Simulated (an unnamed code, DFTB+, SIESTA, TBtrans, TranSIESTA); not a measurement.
# Green-function transport: 1,5-pentanedithiolate between two C chains, part 3 of 7

A study of how the conductance of 1,5-pentanedithiolate between two C chains changes with the level of theory. The current runs along the third cell vector; the first and last atoms are layers of the leads.

SIESTA 5.4.2, TranSIESTA 5.4.2, TBtrans 5.4.2, the unnamed code and DFTB+ 25.1 with libNEGF; PBE, numerical atomic orbitals (DZP), PseudoDojo norm-conserving files converted to PSML; other levels are named step by step (the session's first sound run).

So far, conductance (G₀): step 4 (transmission at zero bias, case PBE, DZP) 0.00540. Also open channels of the lead: step 4 2.00.

### Step 6. Self-consistent junction under bias, bias 0.3 V

This step: PBE, numerical atomic orbitals (DZP), PseudoDojo norm-conserving files converted to PSML; open system by non-equilibrium Green functions (TranSIESTA 5.4.2).

The lower lead's level is set to +0.15 eV and the upper one's to -0.15 eV. The run starts from the density of the voltage before, since a large jump in bias often fails to converge.

DEV.fdf

```
SystemLabel DEV
NumberOfAtoms 33
NumberOfSpecies 3
%block ChemicalSpeciesLabel
  1 6 C
  2 16 S
  3 1 H
%endblock ChemicalSpeciesLabel
LatticeConstant 1.0 Ang
%block LatticeVectors
  11.267724 0.000000 0.000000
  0.000000 11.037200 0.000000
  0.000000 0.000000 28.819213
%endblock LatticeVectors
AtomicCoordinatesFormat Ang
%block AtomicCoordinatesAndAtomicSpecies
  5.633862 5.518600 0.640000 1
  5.633862 5.518600 1.920000 1
  5.633862 5.518600 3.200000 1
  5.633862 5.518600 4.480000 1
  5.633862 5.518600 5.760000 1
  5.633862 5.518600 7.040000 1
  5.633862 5.518600 8.320000 1
  5.633862 5.518600 9.600000 1
  6.340833 4.129603 10.395851 2
  8.014311 5.021763 11.864258 3
  8.014085 3.250012 11.869114 3
  7.371586 4.136018 11.890218 1
  6.502339 4.138082 13.144855 1
  5.853931 5.023326 13.152794 3
  5.851157 3.254854 13.153084 3
  8.017724 5.019171 14.409606 3
  7.365619 4.137176 14.409608 1
  8.015751 3.253722 14.409609 3
  5.851149 3.254866 15.666130 3
  5.853942 5.023339 15.666425 3
  6.502340 4.138088 15.674361 1
  7.371588 4.136012 16.928998 1
  8.014079 3.250000 16.950098 3
  8.014321 5.021750 16.954961 3
  6.340835 4.129602 18.423365 2
  5.633862 5.518600 19.219213 1
  5.633862 5.518600 20.499213 1
  5.633862 5.518600 21.779213 1
  5.633862 5.518600 23.059213 1
  5.633862 5.518600 24.339213 1
  5.633862 5.518600 25.619213 1
  5.633862 5.518600 26.899213 1
  5.633862 5.518600 28.179213 1
%endblock AtomicCoordinatesAndAtomicSpecies
XC.Functional GGA
XC.Authors PBE
PAO.BasisSize DZP
PAO.EnergyShift 0.01 Ry
PAO.SplitNorm 0.15
Mesh.Cutoff 250 Ry
ElectronicTemperature 300 K
Spin non-polarized
MaxSCFIterations 120
SCF.MustConverge true
SCF.DM.Tolerance 0.002
SCF.H.Tolerance 0.03 eV
TS.SCF.DM.Tolerance 0.0001
TS.SCF.H.Tolerance 3.675e-04 Ry
SCF.Mixer.Method Pulay
SCF.Mixer.Weight 0.1
SCF.Mixer.History 4
WriteMullikenPop 1
%block kgrid.MonkhorstPack
  1 0 0 0.0
  0 1 0 0.0
  0 0 6 0.0
%endblock kgrid.MonkhorstPack
%block TS.Elecs
  Left
  Right
%endblock TS.Elecs
%block TS.Elec.Left
  HS ELEC.TSHS
  chemical-potential Left
  semi-inf-direction -A3
  electrode-position 1
  bulk true
  Eta 0.0001 eV
  Out-of-core true
  tbt.Out-of-core false
%endblock TS.Elec.Left
%block TS.Elec.Right
  HS ELEC.TSHS
  chemical-potential Right
  semi-inf-direction +A3
  electrode-position end -1
  bulk true
  Eta 0.0001 eV
  Out-of-core true
  tbt.Out-of-core false
%endblock TS.Elec.Right
%block TS.ChemPots
  Left
  Right
%endblock TS.ChemPots
%block TS.ChemPot.Left
  mu V/2
  contour.eq
    begin
      C-Left
      T-Left
    end
%endblock TS.ChemPot.Left
%block TS.Contour.C-Left
  part circle
  from -40.0 eV + V/2 to -10 kT + V/2
  points 25
  method g-legendre
%endblock TS.Contour.C-Left
%block TS.Contour.T-Left
  part tail
  from prev to inf
  points 10
  method g-fermi
%endblock TS.Contour.T-Left
%block TS.ChemPot.Right
  mu -V/2
  contour.eq
    begin
      C-Right
      T-Right
    end
%endblock TS.ChemPot.Right
%block TS.Contour.C-Right
  part circle
  from -40.0 eV - V/2 to -10 kT - V/2
  points 25
  method g-legendre
%endblock TS.Contour.C-Right
%block TS.Contour.T-Right
  part tail
  from prev to inf
  points 10
  method g-fermi
%endblock TS.Contour.T-Right
TS.Elecs.Neglect.Principal true
TS.Contours.Eq.Pole 2.5 eV
%block TS.Contours.nEq
  neq
%endblock TS.Contours.nEq
%block TS.Contour.nEq.neq
  part line
  from -|V|/2 - 5 kT to |V|/2 + 5 kT
  delta 0.02 eV
  method mid-rule
%endblock TS.Contour.nEq.neq
SaveElectrostaticPotential true
DM.UseSaveDM true
SolutionMethod transiesta
TS.Voltage 0.3 eV
TS.SCF.dQ.Converge false
TS.Contours.nEq.Eta 0.005 eV
```

The run is started by

```sh
$ OMP_NUM_THREADS=1 mpirun -n 2 siesta DEV.fdf > dzp.scf0.3.out
```

Output:

```text
[set-up: chosen lines alone; mixer, timer, moment and ruler lines and repeats of a warning are left out throughout]
                           *  WELCOME TO SIESTA  *
reinit: Reading from file DEV.fdf
reinit: System Label: DEV
# WARNING: This information might be incomplete!
siesta: System type = chain
initatomlists: Number of atoms, orbitals, and projectors:     33   349   254
redata: Spin configuration                          = none
redata: Mesh Cutoff                                 =   250.0000 Ry
redata: Max. number of SCF Iter                     =      120
Total number of electrons:   106.000000
siesta: k-grid: Number of k-points = 4
ts: Voltage                                         =    0.3000 Volts
ts: Electronic temperature                          =  300.000000 K
ts: Solution method                                 =    BTD
ts:           >> Electrodes <<
ts: >> Left
ts:   Semi-infinite direction for electrode         = negative wrt. E3
ts:   Chemical shift                                =    0.150000 eV
ts:   Electronic temperature                        =  300.000000 K
ts:   Bulk H, S in electrode region                 =    T
ts: >> Right
ts:   Semi-infinite direction for electrode         = positive wrt. E3
ts:   Chemical shift                                =   -0.150000 eV
ts:   Electronic temperature                        =  300.000000 K
ts:   Bulk H, S in electrode region                 =    T
ts:            >> Residual contour <<
ts:    Number of poles                              =   16
ts:    Number of poles                              =   16
ts:          >> Equilibrium contour <<
ts:         >> non-Equilibrium contour <<
 Left principal cell is perfect!
 Right principal cell is perfect!
Attempting to read DM, EDM from TSDE file... Succeeded...
                     *  WELCOME TO TRANSIESTA  *
InitMesh: MESH = 108 x 108 x 288 = 3359232
InitMesh: Mesh cutoff (required, used) =   250.000   253.908 Ry
[...]
transiesta: Charge distribution, target =    106.00000
Total charge                  [Q]  :    106.00509
Device                        [D]  :     56.29473
Left                          [E1] :    22.48837
Left                 / device [C1] :     1.56861
Right                         [E2] :    22.48833
Right                / device [C2] :     1.56863
Other                         [O]  :      1.59643
Excess charge                [dQ]  :  5.09408E-03
ts-q:         D        E1        C1        E2        C2         dQ
ts-q:    56.291    22.488     1.629    22.488     1.451 -0.550E-01
[...]
iscf     Eharris(eV)        E_KS(eV)     FreeEng(eV)     dDmax    Ef(eV) dHmax(eV)
ts-scf:    1    -5399.146176    -5401.694936    -5401.694936  0.175066 -4.668307  3.669089
ts-q:    56.436    22.488     0.958    22.488     1.675 -0.357E+00
ts-scf:    2    -5369.381657    -5390.902473    -5390.902473  0.876171 -4.668307 12.432662
ts-q:    56.554    22.488     1.638    22.488     1.629  0.395E+00
ts-scf:    3    -5420.386307    -5409.383418    -5409.383418  0.889731 -4.668307  2.676733
ts-q:    56.379    22.488     1.605    22.488     1.583  0.140E+00
ts-scf:    4    -5401.621588    -5405.602086    -5405.602086  0.102399 -4.668307  1.262615
ts-q:    56.292    22.488     1.569    22.488     1.564 -0.206E-02
ts-scf:    5    -5400.928432    -5403.310742    -5403.310742  0.056412 -4.668307  0.117351
ts-q:    56.298    22.488     1.570    22.488     1.569  0.103E-01
ts-scf:    6    -5403.735238    -5403.521227    -5403.521227  0.007514 -4.668307  0.042305
ts-q:    56.293    22.488     1.569    22.488     1.566  0.108E-02
ts-scf:    7    -5403.204779    -5403.364509    -5403.364509  0.003978 -4.668307  0.038080
ts-q:    56.295    22.488     1.570    22.488     1.568  0.605E-02
ts-scf:    8    -5403.537245    -5403.450180    -5403.450180  0.001956 -4.668307  0.006420
ts-q:    56.295    22.488     1.570    22.488     1.568  0.556E-02
ts-scf:    9    -5403.434707    -5403.442496    -5403.442496  0.000305 -4.668307  0.002827
ts-q:    56.295    22.488     1.570    22.488     1.568  0.550E-02
ts-scf:   10    -5403.440968    -5403.441744    -5403.441744  0.000120 -4.668307  0.002173
ts-q:    56.295    22.488     1.570    22.488     1.568  0.540E-02
ts-scf:   11    -5403.439826    -5403.440787    -5403.440787  0.000165 -4.668307  0.001128
ts-q:    56.295    22.488     1.570    22.488     1.568  0.535E-02
ts-scf:   12    -5403.439199    -5403.440002    -5403.440002  0.000073 -4.668307  0.000518
SCF Convergence by DM+H criterion
max |DM_out - DM_in|         :     0.0000727183
max |H_out - H_in|      (eV) :     0.0005182035
     Q(TS) - Q(dev)          :     0.0053518857
SCF cycle converged after 12 iterations
[...]
siesta: E_KS(eV) =            -4172.2645
[...]
Max    2.769028    constrained
[...]
Max    2.769028    constrained
[...]
transiesta: Charge distribution, target =    106.00000
Total charge                  [Q]  :    106.00535
Device                        [D]  :     56.29495
Left                          [E1] :    22.48837
Left                 / device [C1] :     1.56957
Right                         [E2] :    22.48833
Right                / device [C2] :     1.56771
Other                         [O]  :      1.59643
Excess charge                [dQ]  :  5.35189E-03
[...]
siesta: Final energy (eV):
siesta:  Band Struct. =   -1348.098883
siesta:       Kinetic =    2672.180662
siesta:       Hartree =    6785.331869
siesta:         Edftu =       0.000000
siesta:       Eso     =       0.000000
siesta:    Ext. field =       0.000000
siesta:         Exch. =   -1351.934464
siesta:         Corr. =    -123.931832
siesta:     Bulk bias =       0.000000
siesta:   Exch.-corr. =   -1475.866296
siesta:  Ion-electron =  -15986.805204
siesta:       Ion-ion =    3832.894470
siesta:       Ekinion =       0.000000
siesta: D3 dispersion =       0.000000
siesta:         Total =   -4172.264500
ts:         E-dN  =       0.222622
ts:     Band Stru =    -753.872987
ts:       Kinetic =    1379.416521
ts:      Ion-elec =  -15925.216566
ts:         Total =   -5403.440002
siesta:         Fermi =      -4.668307
[...]
WARNING: BASIS_ENTHALPY and BASIS_HARRIS_ENTHALPY files are deprecated. They will be removed in future releases.
[...]
dhscf: Vacuum level (max, mean) =    0.133210   -0.327888 eV
[...]
Job completed
Job completed
```

This step gave:

* excess charge of the open region: 0.00535 e

Electrostatic, mean over the points within 1.5 Å of the atoms' projections. The potential energy less that at 0 V, bias 0.3 V by z:

z (Å), potential energy less that at 0 V, bias 0.3 V (eV) and a bar from the least value:
```
        0      0.150 ##############################
        1      0.146 ##############################
        2      0.142 #############################
        3      0.138 #############################
        4      0.135 ############################
        5      0.132 ############################
        6      0.132 ############################
        7      0.132 ############################
        8      0.128 ############################
        9      0.125 ###########################
       10      0.121 ###########################
       11      0.102 #########################
       12      0.073 ######################
       13      0.042 ###################
       14      0.012 ################
       15     -0.018 #############
       16     -0.048 ##########
       17     -0.079 #######
       18     -0.108 ####
       19     -0.123 ###
       20     -0.126 ##
       21     -0.130 ##
       22     -0.133 #
       23     -0.133 ##
       24     -0.134 #
       25     -0.136 #
       26     -0.140 #
       27     -0.144 
       28     -0.148
```

The open region is not held to a fixed charge; it ends 0.0053 electron over neutrality, which is small.

### Step 7. Transmission and current under bias, case PBE, DZP, bias 0.3 V

This step: PBE, numerical atomic orbitals (DZP), PseudoDojo norm-conserving files converted to PSML; open system by non-equilibrium Green functions (TBtrans 5.4.2).

The transmission is formed anew from the Hamiltonian under bias, and the current is its integral weighted by the difference of the leads' Fermi functions.

TBT.fdf

```
TS.Voltage 0.3 eV
%block TBT.k
  1 0 0 0.0
  0 1 0 0.0
  0 0 1 0.0
%endblock TBT.k
%block TBT.Contour.line
  from -2.0125 eV to 2.0125 eV
  delta 0.025 eV
  method mid-rule
%endblock TBT.Contour.line
TBT.T.Bulk true
TBT.DOS.Gf true
TBT.T.Eig 3
TBT.Elecs.Eta 0.0001 eV
TBT.DOS.A true
TBT.Current.Orb true
%include DEV.fdf
```

The run is started by

```sh
$ OMP_NUM_THREADS=1 mpirun -n 2 tbtrans TBT.fdf > dzp.tbt0.3.out
```

Output:

```text
[set-up: chosen lines alone; mixer, timer, moment and ruler lines and repeats of a warning are left out throughout]
                           *  WELCOME TO TBtrans  *
reinit: Reading from file TBT.fdf
reinit: System Label: DEV
tbt: Number of transport k-points = 1
tbt: Electronic temperature (reference)             =  300.0000 K
tbt: Voltage                                        =    0.3000 Volts
tbt:           >> Electrodes <<
tbt: >> Left
tbt:   Chemical shift                               =    0.150000 eV
tbt:   Electronic temperature                       =  300.000000 K
tbt:   Electrode self-energy imaginary Eta          =  0.1000E-03 eV
tbt: >> Right
tbt:   Chemical shift                               =   -0.150000 eV
tbt:   Electronic temperature                       =  300.000000 K
tbt:   Electrode self-energy imaginary Eta          =  0.1000E-03 eV
ts:              >> TBtrans contour <<
 Left principal cell is perfect!
 Right principal cell is perfect!
Region (21): [A]-device
  [ 7 -- 27 ]
  [ 1 -- 6 ]
  [ 7 -- 15 ]
  [ 28 -- 33 ]
  [ 19 -- 27 ]
Region (4): [TRI] device region
tbt: Estimated file size of DEV.TBT.nc: 16.004 MB
[...]
Currents (ensure entire Fermi function window):
Left -> Right, V [V] / I [A]: 0.300000     V / 0.657976E-07 A
Left -> Right, V [V] / P [W]: 0.300000     V / -.132223E-07 W
```

This step gave:

- transmission at the Fermi level: 0.005017
- current: 1.32e-7 A, both spins

One spin; bias 0.3 V. Table of transmission by energy, zero at the mean Fermi level:

energy (eV), transmission and a bar:
```
   -2.000     0.0699 #######################
   -1.900     0.0711 #######################
   -1.800     0.0729 ########################
   -1.700     0.0754 #########################
   -1.600     0.0784 ##########################
   -1.500     0.0818 ###########################
   -1.400     0.0853 ############################
   -1.300     0.0885 #############################
   -1.200     0.0908 ##############################
   -1.100     0.0917 ##############################
   -1.000     0.0902 ##############################
   -0.900     0.0859 ############################
   -0.800     0.0784 ##########################
   -0.700     0.0680 ######################
   -0.600     0.0558 ##################
   -0.500     0.0431 ##############
   -0.400     0.0313 ##########
   -0.300     0.0214 #######
   -0.200     0.0139 #####
   -0.100     0.0086 ###
    0.000     0.0050 ##
    0.100     0.0028 #
    0.200     0.0015 
    0.300     0.0007 
    0.400     0.0003 
    0.500     0.0001 
    0.600     0.0001 
    0.700     0.0000 
    0.800     0.0000 
    0.900     0.0000 
    1.000     0.0000 
    1.100     0.0000 
    1.200     0.0000 
    1.300     0.0000 
    1.400     0.0000 
    1.500     0.0000 
    1.600     0.0000 
    1.700     0.0000 
    1.800     0.0000 
    1.900     0.0001 
    2.000     0.0001
```

The current is 0.132 μA for both spins, so I/V is 0.00566 G0. TBtrans prints one spin, half of that. By hand: Landauer's sum over the window from -0.15 to 0.15 eV: T at five even points is 0.0110, 0.00752, 0.00502, 0.00325, 0.00205, Simpson's rule gives a mean of 0.00551, and I ≈ 77.48 µS × 0.00551 × 0.3 V = 0.128 μA, with sharp Fermi edges.

### Step 8. Self-consistent junction under bias, bias 0.6 V

This step: PBE, numerical atomic orbitals (DZP), PseudoDojo norm-conserving files converted to PSML; open system by non-equilibrium Green functions (TranSIESTA 5.4.2).

The bias moves on to 0.6 V from the last converged density.

DEV.fdf, as its differences from that of step 6:

```diff
@@ -155,3 +155,3 @@
 SolutionMethod transiesta
-TS.Voltage 0.3 eV
+TS.Voltage 0.6 eV
 TS.SCF.dQ.Converge false
```

The run is started by

```sh
$ OMP_NUM_THREADS=1 mpirun -n 2 siesta DEV.fdf > dzp.scf0.6.out
```

Output:

```text
[...]
initatomlists: Number of atoms, orbitals, and projectors:     33   349   254
siesta: k-grid: Number of k-points = 4
ts: Voltage                                         =    0.6000 Volts
Attempting to read DM, EDM from TSDE file... Succeeded...
InitMesh: MESH = 108 x 108 x 288 = 3359232
[...]
iscf     Eharris(eV)        E_KS(eV)     FreeEng(eV)     dDmax    Ef(eV) dHmax(eV)
[...]
ts-scf:    9    -5403.429994    -5403.436728    -5403.436728  0.000265 -4.668307  0.002689
ts-q:    56.295    22.488     1.571    22.488     1.567  0.557E-02
[...]
ts-q:    56.295    22.488     1.571    22.488     1.567  0.543E-02
ts-scf:   12    -5403.433679    -5403.434480    -5403.434480  0.000077 -4.668307  0.000533
[...]
SCF Convergence by DM+H criterion
max |DM_out - DM_in|         :     0.0000767384
max |H_out - H_in|      (eV) :     0.0005333305
     Q(TS) - Q(dev)          :     0.0054325932
SCF cycle converged after 12 iterations
Total charge                  [Q]  :    106.00543
Excess charge                [dQ]  :  5.43259E-03
siesta:         Total =   -4172.258978
siesta:         Fermi =      -4.668307
dhscf: Vacuum level (max, mean) =    0.283215   -0.327843 eV
Job completed
```

Electrostatic, mean over the points within 1.5 Å of the atoms' projections. Potential energy less that at 0 V, bias 0.6 V against z:

```
z (Å)  potential energy less that at 0 V, bias 0.6 V (eV)
    0                                               0.300
    1                                               0.292
    2                                               0.284
    3                                               0.276
    4                                               0.270
    5                                               0.265
    6                                               0.264
    7                                               0.265
    8                                               0.256
    9                                               0.249
   10                                               0.241
   11                                               0.204
   12                                               0.146
   13                                              0.0832
   14                                              0.0233
   15                                             -0.0365
   16                                             -0.0970
   17                                              -0.159
   18                                              -0.215
   19                                              -0.246
   20                                              -0.252
   21                                              -0.260
   22                                              -0.266
   23                                              -0.265
   24                                              -0.267
   25                                              -0.273
   26                                              -0.280
   27                                              -0.287
   28                                              -0.295
```

The open region is not held to a fixed charge; it ends 0.0054 electron over neutrality, which is small.

[end of part 3 of 7]

[Logs are printed without paths, hosts, clocks, repeated set-up lines and the standing remarks that a program may print on its own settings, such as how far it seeks lower states.]

[Hosts, paths, dates, database ids (printed as entryN), source tags and the programs' standing remarks are cut or masked in the printed files.]

[The hand estimate by Mott's formula is printed only where it lies within 25 % of the full integral.]
